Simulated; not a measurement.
**CH3 on Nb(110), longbridge start, 2x2 cell: photoemission fingerprints**

Wanted: core-level shifts and unfolded surface bands for CH3 on Nb(110), longbridge start, 2x2 cell.

Main program and level: unnamed code; DFT, PBE, plane-wave PAW, default files, scalar-relativistic.

## Step 1: Set-up

The cell holds 4 atoms: 4 Nb. Its edges and angles: a = 3.310 Å, b = 2.867 Å, c = 22.022 Å, α = 90.0°, β = 90.0°, γ = 54.7°. It derives from Nb. Vacuum lies along c.

## Step 2: The clean face

The clean face is the reference for what the added atoms change.

input.yaml reads:

```yaml
crystal:
  lattice:
    - [3.31, 0.0, 0.0]
    - [1.655, 2.3405234457, 0.0]
    - [0.0, 0.0, 22.0215703372]
  atoms:
    - { symbol: Nb, position: [0.0, 0.0, 0.659424833] }
    - { symbol: Nb, position: [0.5, 0.0, 0.553141611] }
    - { symbol: Nb, position: [0.0, 0.0, 0.446858389] }
    - { symbol: Nb, position: [0.5, 0.0, 0.340575167] }
kpoints:
  mp_grid: { grid: [16, 16, 1] }
scf:
  occupations: { method: fermi_dirac, width: 0.05 }
  n_extra_bands: 12
hamiltonian:
  xc: pbe
  pseudopotentials: { kind: paw }
output:
  forces: true
  write_potential: true
  volumetric_format: []
  dos:
    projected: true
    de: 0.05
    e_range: [-30, 12]
    method: { smearing: { sigma: 0.1, scheme: gaussian } }
efield:
  axis: 3
  dipole_correction: true
relax:
  f_tol: 0.03
  max_steps: 50
  constraints: [{ sites: [2, 3] }]
```

Launch:

```console
> dft run input.yaml --threads 8 --pin off --max-ram 20480MiB --backend cpu --events-out ev --progress --plain --runs-dir out
```

Numbers of over 12 decimals in the logs are rounded to 6 here.

What it wrote:

```text
scf.n_extra_bands = 12 over 26 filled bands (N_el = 52.0): the run solves 38 bands
Engine: dft, x86_64-unknown-linux-gnu
Pseudopotentials: kind: paw
Pseudopotential: Nb, paw, valence charge 13, recommended cutoff 420 eV (normal), Nb.paw
Functional definition: PBE
  parameter kappa = 0.804
  parameter beta = 0.066725
  exchange = pbe_x(kappa = kappa, mu = beta*pi^2/3)
  correlation = pbe_c(beta = beta)
Crystal: 4 atoms, lattice volume = 170.604 Å³
Basis set: ecut = 420 eV, 3347 PW (Γ), exchange–correlation on 48×40×300 points (8 copies of the dense FFT grid, shifted against one another)
Bands: 38, of which v1, the nominal top of the filled ones, is band 26 counted from 1 (25 counted from 0)
Symmetry: 4 space group operations
k-points: 73 of 256
Non-local potential: Nb, projectors of the file, l = 0: 3, l = 1: 2, l = 2: 2, l = 3: 1
PAW form: soft (Blöchl's): semilocal exchange-correlation on the pseudo side does not see the compensation charge
PAW one-centre angular grid: Nb, 590 points (default); XC on 64 Gauss nodes
Initial density: superposition of atomic densities (neutral atoms: chi_scale 0, normalization atom), corrected by the library's trained network
Initial wavefunctions: pseudopotential atomic-orbital guess
Functional: x = pbe(κ = 0.804, μ = 0.219515), c = pbe(β = 0.066725)
SCF iter   1: F=—  HF=-18207.215434 eV  |F-HF|=—  |Δ(HF+E_count)|=         —  Δρ=1.05e-2  dr2=3.48e0  ethr=1.77e-3  p=0.000 e·Å  D=1.77e-13 V/Å  ΔV_dip=-0.00 eV  dr2_dipole=2.90e-6  V_vac-E_F(+/−)=4.88/4.88 eV  ⟨swp⟩=7.4  Hψ=11995  notcnv=0  defer=36
efield: sawtooth ramp at fractional position 0.9500 (placed from the atoms, in the widest stretch of the axis that holds none; the zero of the levels goes with the place), width 0.1000; the density the first Hamiltonian is built on has a dipole p = 0.000 e·Å; the dipole correction subtracts the counter field D = 1.77e-13 V/Å, which shifts the + side's vacuum level by -0.00 eV against the − side's; the planar-averaged density in the ramp window peaks in size at 2.9e-5 e/Å³
preconditioner: auto → LDOS  [metal: Δε(μ)=0.003 eV  Ē_g=4.469 eV  σ=0.050 eV  W_gap=0.01  n_scr=14 (ndim 8)  ℏωp=12.7 eV  f_vac=0.492  D(μ)=4.91/eV (n_scr^D=16)  β→1.0]
SCF iter   2: F=—  HF=-18207.107962 eV  |F-HF|=—  |Δ(HF+E_count)|=   1.07e-1  Δρ=3.13e-3  dr2=1.68e-1  ethr=1.77e-3  p=-0.000 e·Å  D=-4.55e-7 V/Å  ΔV_dip=0.00 eV  dr2_dipole=1.10e-6  V_vac-E_F(+/−)=4.48/4.48 eV  ⟨swp⟩=1.9  Hψ=3644  notcnv=0  defer=169
SCF iter   3: F=—  HF=-18207.104222 eV  |F-HF|=—  |Δ(HF+E_count)|=   3.74e-3  Δρ=7.89e-4  dr2=1.03e-2  ethr=3.22e-4  p=-0.000 e·Å  D=-2.34e-6 V/Å  ΔV_dip=0.00 eV  dr2_dipole=1.99e-7  V_vac-E_F(+/−)=4.55/4.55 eV  ⟨swp⟩=2.0  Hψ=3087  notcnv=0  defer=239
SCF iter   4: F=—  HF=-18207.103559 eV  |F-HF|=—  |Δ(HF+E_count)|=   6.63e-4  Δρ=1.85e-4  dr2=1.20e-4  ethr=1.97e-5  p=0.000 e·Å  D=6.89e-7 V/Å  ΔV_dip=-0.00 eV  dr2_dipole=3.00e-9  V_vac-E_F(+/−)=4.53/4.53 eV  ⟨swp⟩=2.0  Hψ=3257  notcnv=0  defer=240
iter 5 did not close the SCF: its close was put off for the readings that it lacked (scf_convergence_deferred on its scf_iter line)
SCF iter   5: F=-18207.103558 eV  HF=-18207.103557 eV  |F-HF|=1.06e-6  |Δ(HF+E_count)|=   2.18e-6  Δρ=3.83e-5  dr2=4.32e-6  ethr=2.30e-7  p=0.000 e·Å  D=3.86e-7 V/Å  ΔV_dip=-0.00 eV  dr2_dipole=1.72e-10  V_vac-E_F(+/−)=4.53/4.53 eV  ⟨swp⟩=2.0  Hψ=3462  notcnv=0  defer=238
SCF iter   6: F=-18207.103560 eV  HF=-18207.103561 eV  |F-HF|=5.83e-7  |Δ(HF+E_count)|=   3.66e-6  Δρ=1.23e-5  dr2=1.02e-6  ethr=8.30e-9  p=0.000 e·Å  D=2.99e-7 V/Å  ΔV_dip=-0.00 eV  dr2_dipole=1.91e-12  V_vac-E_F(+/−)=4.53/4.53 eV  ⟨swp⟩=13.8  Hψ=23621  notcnv=0
SCF 1 converged in 6 iterations: F = -18207.103560 eV  dr2 = 1.02e-6
  greatest PAW one-centre occupation: 0.998 electrons in one spin orbital (limit 2), on the Nb atom at site 1 (counted from 0), in its partial waves of l = 0
relax step   1: F+E_penalty+E_count = -18207.10356019 eV  Δ(F+E_penalty+E_count) = +0.000e0 eV  max|allowed force component| = 4.081e-1 eV/Å  Δτ_max = 0.0000 Å  (6 SCF iters, dr2 threshold 2.25e-5 eV, accepted)
Initial density: handed on by an earlier stage of this run
Initial wavefunctions: those handed on with the density
iter 1 solved again at ethr=1.91e-3 eV; its pass at ethr=3.10e-3 eV (dr2=9.96e-1 eV) is discarded
SCF iter   1: F=—  HF=-18207.172203 eV  |F-HF|=—  |Δ(HF+E_count)|=         —  Δρ=1.13e-2  dr2=9.46e-1  ethr=1.91e-3  p=0.000 e·Å  D=2.68e-7 V/Å  ΔV_dip=-0.00 eV  dr2_dipole=9.20e-3  V_vac-E_F(+/−)=4.57/4.57 eV  ⟨swp⟩=1.0  Hψ=10262  notcnv=0  defer=191
efield: sawtooth ramp at fractional position 0.9500 (handed on by an earlier solve), width 0.1000; the density the first Hamiltonian is built on has a dipole p = 0.000 e·Å; the dipole correction subtracts the counter field D = 2.68e-7 V/Å, which shifts the + side's vacuum level by -0.00 eV against the − side's; the planar-averaged density in the ramp window peaks in size at 8.9e-6 e/Å³
preconditioner: auto → LDOS  [metal: Δε(μ)=0.016 eV  Ē_g=4.562 eV  σ=0.050 eV  W_gap=0.08  n_scr=14 (ndim 8)  ℏωp=12.7 eV  f_vac=0.498  D(μ)=4.79/eV (n_scr^D=14)  β→1.0]
SCF iter   2: F=—  HF=-18207.121773 eV  |F-HF|=—  |Δ(HF+E_count)|=   5.04e-2  Δρ=5.05e-3  dr2=1.87e-1  ethr=1.82e-3  p=0.012 e·Å  D=1.24e-2 V/Å  ΔV_dip=-0.27 eV  dr2_dipole=1.62e-3  V_vac-E_F(+/−)=4.26/4.53 eV  ⟨swp⟩=2.2  Hψ=3834  notcnv=0  defer=194
SCF iter   3: F=—  HF=-18207.107789 eV  |F-HF|=—  |Δ(HF+E_count)|=   1.40e-2  Δρ=1.83e-3  dr2=2.53e-2  ethr=3.59e-4  p=0.005 e·Å  D=4.81e-3 V/Å  ΔV_dip=-0.11 eV  dr2_dipole=1.66e-3  V_vac-E_F(+/−)=4.44/4.55 eV  ⟨swp⟩=2.8  Hψ=4238  notcnv=0  defer=235
SCF iter   4: F=—  HF=-18207.104446 eV  |F-HF|=—  |Δ(HF+E_count)|=   3.34e-3  Δρ=3.85e-4  dr2=5.27e-4  ethr=4.86e-5  p=0.005 e·Å  D=5.75e-3 V/Å  ΔV_dip=-0.13 eV  dr2_dipole=1.27e-5  V_vac-E_F(+/−)=4.42/4.54 eV  ⟨swp⟩=2.4  Hψ=4315  notcnv=0  defer=248
SCF iter   5: F=—  HF=-18207.104356 eV  |F-HF|=—  |Δ(HF+E_count)|=   8.96e-5  Δρ=1.10e-4  dr2=3.97e-5  ethr=1.01e-6  p=0.005 e·Å  D=5.71e-3 V/Å  ΔV_dip=-0.13 eV  dr2_dipole=2.86e-6  V_vac-E_F(+/−)=4.42/4.54 eV  ⟨swp⟩=2.5  Hψ=3863  notcnv=0  defer=249
SCF iter   6: F=-18207.104366 eV  HF=-18207.104372 eV  |F-HF|=5.31e-6  |Δ(HF+E_count)|=   1.54e-5  Δρ=3.19e-5  dr2=6.20e-6  ethr=2.00e-8  p=0.005 e·Å  D=5.53e-3 V/Å  ΔV_dip=-0.12 eV  dr2_dipole=2.10e-6  V_vac-E_F(+/−)=4.42/4.54 eV  ⟨swp⟩=17.6  Hψ=24614  notcnv=0
SCF 2 converged in 6 iterations: F = -18207.104366 eV  dr2 = 6.20e-6
  Residual-converged pass: ⟨swp⟩=1.0  Hψ=3067  notcnv=0  max |occ|·‖R‖ = 7.0e-9 eV (tolerance 1.0e-8 eV)  dr2=6.20e-6  dr2_onsite=3.37e-8  max |Δocc| = 2.5e-10
relax step   2: F+E_penalty+E_count = -18207.10436628 eV  Δ(F+E_penalty+E_count) = -8.061e-4 eV  max|allowed force component| = 5.159e-1 eV/Å  Δτ_max = 0.1926 Å  (6 SCF iters, dr2 threshold 1.04e-5 eV, accepted)
iter 1 solved again at ethr=4.84e-4 eV; its pass at ethr=3.10e-3 eV (dr2=2.52e-1 eV) is discarded
SCF iter   1: F=—  HF=-18207.143816 eV  |F-HF|=—  |Δ(HF+E_count)|=         —  Δρ=5.45e-3  dr2=2.55e-1  ethr=4.84e-4  p=0.005 e·Å  D=5.53e-3 V/Å  ΔV_dip=-0.12 eV  dr2_dipole=3.56e-3  V_vac-E_F(+/−)=4.40/4.52 eV  ⟨swp⟩=1.5  Hψ=9172  notcnv=0  defer=232
efield: sawtooth ramp at fractional position 0.9500 (handed on by an earlier solve), width 0.1000; the density the first Hamiltonian is built on has a dipole p = 0.005 e·Å; the dipole correction subtracts the counter field D = 5.53e-3 V/Å, which shifts the + side's vacuum level by -0.12 eV against the − side's; the planar-averaged density in the ramp window peaks in size at 6.3e-6 e/Å³
preconditioner: auto → LDOS  [metal: Δε(μ)=0.012 eV  Ē_g=4.486 eV  σ=0.050 eV  W_gap=0.06  n_scr=14 (ndim 8)  ℏωp=12.7 eV  f_vac=0.494  D(μ)=5.45/eV (n_scr^D=36)  β→1.0]
SCF iter   2: F=—  HF=-18207.130359 eV  |F-HF|=—  |Δ(HF+E_count)|=   1.35e-2  Δρ=1.94e-3  dr2=1.78e-2  ethr=4.84e-4  p=-0.000 e·Å  D=-1.48e-4 V/Å  ΔV_dip=0.00 eV  dr2_dipole=6.94e-6  V_vac-E_F(+/−)=4.55/4.55 eV  ⟨swp⟩=2.2  Hψ=3440  notcnv=0  defer=232
SCF iter   3: F=—  HF=-18207.129134 eV  |F-HF|=—  |Δ(HF+E_count)|=   1.22e-3  Δρ=9.44e-4  dr2=7.11e-3  ethr=3.42e-5  p=0.003 e·Å  D=3.26e-3 V/Å  ΔV_dip=-0.07 eV  dr2_dipole=8.46e-4  V_vac-E_F(+/−)=4.46/4.54 eV  ⟨swp⟩=3.3  Hψ=5442  notcnv=0  defer=234
SCF iter   4: F=—  HF=-18207.128123 eV  |F-HF|=—  |Δ(HF+E_count)|=   1.01e-3  Δρ=2.94e-4  dr2=6.74e-4  ethr=1.37e-5  p=0.003 e·Å  D=2.72e-3 V/Å  ΔV_dip=-0.06 eV  dr2_dipole=9.12e-5  V_vac-E_F(+/−)=4.48/4.54 eV  ⟨swp⟩=1.9  Hψ=3340  notcnv=0  defer=235
SCF iter   5: F=—  HF=-18207.128085 eV  |F-HF|=—  |Δ(HF+E_count)|=   3.77e-5  Δρ=5.31e-5  dr2=2.83e-5  ethr=1.30e-6  p=0.002 e·Å  D=2.55e-3 V/Å  ΔV_dip=-0.06 eV  dr2_dipole=5.80e-6  V_vac-E_F(+/−)=4.48/4.54 eV  ⟨swp⟩=2.1  Hψ=3300  notcnv=0  defer=235
SCF iter   6: F=-18207.128085 eV  HF=-18207.128086 eV  |F-HF|=8.02e-7  |Δ(HF+E_count)|=   5.49e-7  Δρ=1.38e-5  dr2=1.02e-6  ethr=3.20e-8  p=0.002 e·Å  D=2.60e-3 V/Å  ΔV_dip=-0.06 eV  dr2_dipole=3.11e-7  V_vac-E_F(+/−)=4.48/4.54 eV  ⟨swp⟩=16.8  Hψ=23307  notcnv=0
SCF 3 converged in 6 iterations: F = -18207.128085 eV  dr2 = 1.02e-6
relax step   3: F+E_penalty+E_count = -18207.12808502 eV  Δ(F+E_penalty+E_count) = -2.372e-2 eV  max|allowed force component| = 1.889e-2 eV/Å  Δτ_max = 0.0912 Å  (6 SCF iters, dr2 threshold 1.66e-5 eV, accepted)
iter 1 solved again at ethr=1.95e-9 eV; its pass at ethr=3.10e-3 eV (dr2=1.02e-6 eV) is discarded
SCF iter   1: F=—  HF=-18207.128060 eV  |F-HF|=—  |Δ(HF+E_count)|=         —  Δρ=1.38e-5  dr2=1.01e-6  ethr=1.95e-9  p=0.002 e·Å  D=2.60e-3 V/Å  ΔV_dip=-0.06 eV  dr2_dipole=3.10e-7  V_vac-E_F(+/−)=4.48/4.54 eV  ⟨swp⟩=1.0  Hψ=7300  notcnv=0
efield: sawtooth ramp at fractional position 0.9500 (handed on by an earlier solve), width 0.1000; the density the first Hamiltonian is built on has a dipole p = 0.002 e·Å; the dipole correction subtracts the counter field D = 2.60e-3 V/Å, which shifts the + side's vacuum level by -0.06 eV against the − side's; the planar-averaged density in the ramp window peaks in size at 6.4e-6 e/Å³
preconditioner: auto → LDOS  [metal: Δε(μ)=0.029 eV  Ē_g=4.486 eV  σ=0.050 eV  W_gap=0.14  n_scr=14 (ndim 8)  ℏωp=12.7 eV  f_vac=0.494  D(μ)=5.21/eV (n_scr^D=28)  β→1.0]
SCF iter   2: F=—  HF=-18207.128086 eV  |F-HF|=—  |Δ(HF+E_count)|=   2.62e-5  Δρ=9.91e-6  dr2=6.47e-7  ethr=1.95e-9  p=0.002 e·Å  D=2.60e-3 V/Å  ΔV_dip=-0.06 eV  dr2_dipole=8.69e-8  V_vac-E_F(+/−)=4.48/4.54 eV  ⟨swp⟩=2.3  Hψ=4094  notcnv=0
SCF iter   3: F=-18207.128086 eV  HF=-18207.128086 eV  |F-HF|=5.05e-8  |Δ(HF+E_count)|=   3.89e-8  Δρ=2.74e-6  dr2=5.69e-8  ethr=1.92e-10  p=0.002 e·Å  D=2.62e-3 V/Å  ΔV_dip=-0.06 eV  dr2_dipole=2.22e-8  V_vac-E_F(+/−)=4.48/4.54 eV  ⟨swp⟩=9.8  Hψ=19895  notcnv=0
SCF 4 converged in 3 iterations: F = -18207.128086 eV  dr2 = 5.69e-8
relax step   4: F+E_penalty+E_count = -18207.12808600 eV  Δ(F+E_penalty+E_count) = -9.780e-7 eV  max|allowed force component| = 1.875e-2 eV/Å  Δτ_max = 0.0000 Å  (3 SCF iters, accepted)
NSCF: frozen V_eff on 73 k-points
the band table was solved once a step of the walk had ended and its energy, with any forces and stress, was formed, with the checks that follow a solve (14228 applications of the Hamiltonian). They found nothing against the state; the energy, forces and stress were not computed again (output.eigenvalues in the input reference)
WARN: The output density's exchange-correlation potential varies sharply where the density is thin. Do not read a vacuum level from v_tot or v_xc, or from such a field of the output density. On a cell that repeats whose density bears no net charge and no dipole along the vacuum's axis use v_es (v_loc + v_h of the components); under efield.dipole_correction with no amplitude use v_es + v_field, which holds any externa [...]
SCF converged after 3 iterations
Free energy (F): -18207.128086 eV
Harris-Foulkes:  -18207.128086 eV  (|F-HF|=5.05e-8)
Internal energy: -18207.084410 eV  (E = F + TS)
E sigma→0 (E₀):  -18207.106248 eV
Entropy (-TS):   -0.043676 eV (-10.919 meV/atom)
Fermi energy:    5.103069 eV
Dipole field:    D = 0.002408 V/Å  (p = 0.002270 e·Å, saw-weighted, corrected)
Work function:   Φ+ = 4.4815 eV   Φ− = 4.5345 eV
Levels:          The Fermi level and band energies are counted from a zero that moves with the ramp; work functions are not
--- Per-component energies (eV) ---
  E_band       = -934.143980
  E_kinetic    = 1574.491829
  E_local      = -42885.475423  (includes V_loc(G=0)·N_el)
  E_nonlocal   = 481.648018
  E_hartree    = 20586.978677
  E_xc         = -699.150896
  E_vxc        = -847.723706  (∫ρ·V_xc dr)
  E_paw        = -12293.976255  (= ΣΔE_a)
  E_vpaw       = -431.038016  (= ΣTr[D̂ρ^β])
  E_aug_tail   = 0.000026  (compensation charges beyond the density's cutoff)
  E_efield     = 0.000003  (sawtooth field / dipole correction)
  E_vefield    = 0.002798  (∫n·V_field dr)
  E_ewald      = 15028.399612
  E_smearing   = -0.043676  (= −TS)
  E_closure    = -0.000000  (closes the sum)
  Σ components = -18207.128086   (vs F -18207.128086, Δ=0.00e0)
--- Forces (eV/Å), atoms counted from 1 ---
  atom   1  Nb     0.00000000     0.00000000     0.01341331
  atom   2  Nb     0.00000000    -0.00000000    -0.01874583
  atom   3  Nb     0.00000000    -0.00000000    -0.44294195
  atom   4  Nb     0.00000000     0.00000000     0.44835747
  max |Σ_I F_I| component: 8.30e-5 eV/Å
--- Band table (eV; the first three rows and the last of 73) ---
  k-point 0: bands = [... 22 lower, 4.5642, 4.6255, 4.7963, 5.1996, 5.3026, 5.6885, 5.7676, 6.8096, ... 8 higher]
  k-point 1: bands = [... 22 lower, 4.6241, 4.7066, 4.8528, 5.2880, 5.3458, 5.5984, 5.6077, 6.3471, ... 8 higher]
  k-point 2: bands = [... 22 lower, 4.5666, 4.9256, 5.0520, 5.1626, 5.2192, 5.4645, 5.5752, 5.7569, ... 8 higher]
  k-point 72: bands = [... 22 lower, 3.9948, 4.4507, 4.5160, 4.5972, 5.1601, 5.1754, 5.3398, 6.8803, ... 8 higher]
--- Relaxed structure (4 steps of the walk, 4 accepted, 0 SCFs on fresh bases) ---
  F+E_penalty+E_count = -18207.12808600 eV   max|allowed force component| = 1.875e-2 eV/Å
  atoms:
    - { symbol: Nb, position: [1.202748278316725e-18, -2.40549655663345e-18, 0.654819] }
    - { symbol: Nb, position: [0.5, 2.892976226514011e-19, 0.553696] }
    - { symbol: Nb, position: [0.0, 0.0, 0.446858389] }
    - { symbol: Nb, position: [0.5, 0.0, 0.340575167] }
```

Run time: 9 s. Hardware: 8 threads of Intel Xeon 6975P-C (Granite Rapids), shared host; peak memory 0.93 GiB; 61 s of CPU time.

Relaxation path:

| step | energy less that of the first step (eV) | largest force component (eV/Å) |
| --- | --- | --- |
| 1 | 0.0000 | 0.4081 |
| 2 | -0.0008 | 0.5159 |
| 3 | -0.0245 | 0.0189 |
| 4 | -0.0245 | 0.0187 |

Forces are held to the 4 operations that the run works with; a distortion that breaks them can't arise in this run.

The atoms that moved most (Å):

| atom | dx | dy | dz | length |
| --- | --- | --- | --- | --- |
| Nb1 | 0.000 | 0.000 | -0.101 | 0.101 |
| Nb2 | 0.000 | 0.000 | 0.012 | 0.012 |

The relaxed structure:

```xyz
4
Lattice="3.3100 0.0000 0.0000 1.6550 2.3405 0.0000 0.0000 0.0000 22.0216" Properties=species:S:1:pos:R:3
Nb    0.0000    0.0000   14.4201
Nb    1.6550    0.0000   12.1932
Nb    0.0000    0.0000    9.8405
Nb    1.6550    0.0000    7.5000
```

Numbers from this step:

```yaml
free_energy: -18207.1281 eV
energy_at_zero_smearing: -18207.1062 eV
smearing_term_ts: 0.04368 eV
fermi_energy: 5.103 eV
symmetry_operations: 4
zero_of_energy: Fermi level
share_of_occupied_states_in_no_projected_shell: 0.0074 of the occupied states in the window
dos_at_the_fermi_level: 5.204 states/eV/cell
work_function_upper_face: 4.479 eV
work_function_lower_face: 4.537 eV
```

The DOS has structure finer than the step of the table below, so its rows give means over 1 eV, whole bins alone (the curve runs from -30.0 to 3.02 eV). Peaks (eV: height): total -2.7: 6.11, -1.5: 8.36, -0.5: 7.30, 1.7: 4.70; Nb 4d -2.4: 5.05, -1.5: 8.11, -0.5: 6.23, 1.7: 4.15; Nb 5s -3.4: 1.41, -2.7: 1.05, -0.5: 0.848, 0.1: 0.748; Nb 5p* 0.2: 0.340, 0.8: 0.302, 1.2: 0.310, 1.5: 0.378.

* holds the states left over by the projection beside any projected weight of its own. Table of DOS by E, zero at the Fermi level; means over each step; values in states/eV/cell:

| E (eV) | total | Nb 4d | Nb 5s | Nb 5p* | Nb 4p |
| --- | --- | --- | --- | --- | --- |
| -7 | 0 | 0 | 0 | 0 | 0 |
| -6 | 0.0131 | 6.6e-5 | 0.0129 | 1.7e-4 | 0 |
| -5 | 0.269 | 0.00689 | 0.256 | 0.00671 | 0 |
| -4 | 0.812 | 0.217 | 0.571 | 0.0245 | 0 |
| -3 | 4.56 | 3.47 | 1.00 | 0.0830 | 0 |
| -2 | 4.50 | 4.10 | 0.310 | 0.0877 | 0 |
| -1 | 6.63 | 6.15 | 0.333 | 0.142 | 0 |
| 0 | 5.50 | 4.67 | 0.596 | 0.238 | 0 |
| 1 | 3.29 | 2.71 | 0.322 | 0.258 | 0 |
| 2 | 4.69 | 4.22 | 0.233 | 0.230 | 0 |

The planar mean, electrostatic potential oscillates, so the rows of the table below give means over windows of 1 Å about each position, cut where the curve ends. Its maxima inside the range that stand out by 2 % of the span (Å: eV): 8.7: -0.996, 11.0: -0.981, 13.4: -2.06. Its minima: 7.5: -21.7, 9.8: -21.5, 12.2: -21.5, 14.4: -21.7.

From the Fermi level. The planar mean, electrostatic potential by z; means over each step:

z (Å), planar mean, electrostatic potential (eV) and a bar from the least value:
```
        0        4.5 ##############################
        1        4.5 ##############################
        2        4.5 ##############################
        3        4.5 ##############################
        4        4.5 ##############################
        5        4.3 ##############################
        6        2.0 ###########################
        7      -12.7 ######
        8      -12.5 #######
        9       -6.1 ###############
       10      -17.5 
       11       -3.5 ###################
       12      -17.2 
       13       -7.1 ##############
       14      -14.1 #####
       15      -11.1 #########
       16        2.4 ###########################
       17        4.2 ##############################
       18        4.5 ##############################
       19        4.5 ##############################
       20        4.5 ##############################
       21        4.5 ##############################
```

The spectra weight each projected shell by its atomic cross section (Dirac–Hartree–Slater) and angular factor, for linear light with the analyser at 0° from the polarisation. Broadening, on top of any smearing of the DOS itself: a Gaussian of 0.15 eV and a Lorentzian of 0.1 eV plus 0 times the binding energy (full widths), Fermi edge at 20 K. Each atom is damped by exp[−depth/(λ cos θ)], θ = 75° from the normal, λ from the universal curve. Curves are cut 10 eV under the photon energy, above any shell that the free atom's threshold puts out of reach, or at the lower edge of the window: 11.2 eV at 21.2 eV, 30 eV at 40.8 eV, 30 eV at 1486.7 eV, 30 eV at 5414.7 eV and 30 eV at 8047.8 eV. Dipole terms alone, which is rough above 3 keV; no background, satellites or final-state effects.

Share of each shell in the spectrum's area (%), by photon energy:

| shell | 21.2 eV | 40.8 eV | 1486.7 eV | 5414.7 eV | 8047.8 eV |
| --- | --- | --- | --- | --- | --- |
| Nb 5s | 0.2 | 0.5 | 3.3 | 9.3 | 13.1 |
| Nb 4p | 0.0 | 12.1 | 50.4 | 73.8 | 75.5 |
| Nb 4d | 99.8 | 87.3 | 46.2 | 16.7 | 11.2 |

The window's lower edge cuts through Nb 4p, so the shares at energies that reach it are artefacts of the cut.

At the Fermi level the DOS is 5.20 states/eV a cell, and on the broadened curves Nb 4d holds 85 % of the total there.

(Part 1 of 4 ends here.)

[Logs are printed without paths, hosts, clocks, repeated set-up lines and the standing remarks that a program may print on its own settings, such as how far it seeks lower states.]

[Hosts, paths, dates, database ids (printed as entryN), source tags and the programs' standing remarks are cut or masked in the printed files.]

[Maps of the electrostatic potential energy from the program leave out the sawtooth potential of an applied field or a dipole correction, so their vacuum need not be flat; work functions include it.]
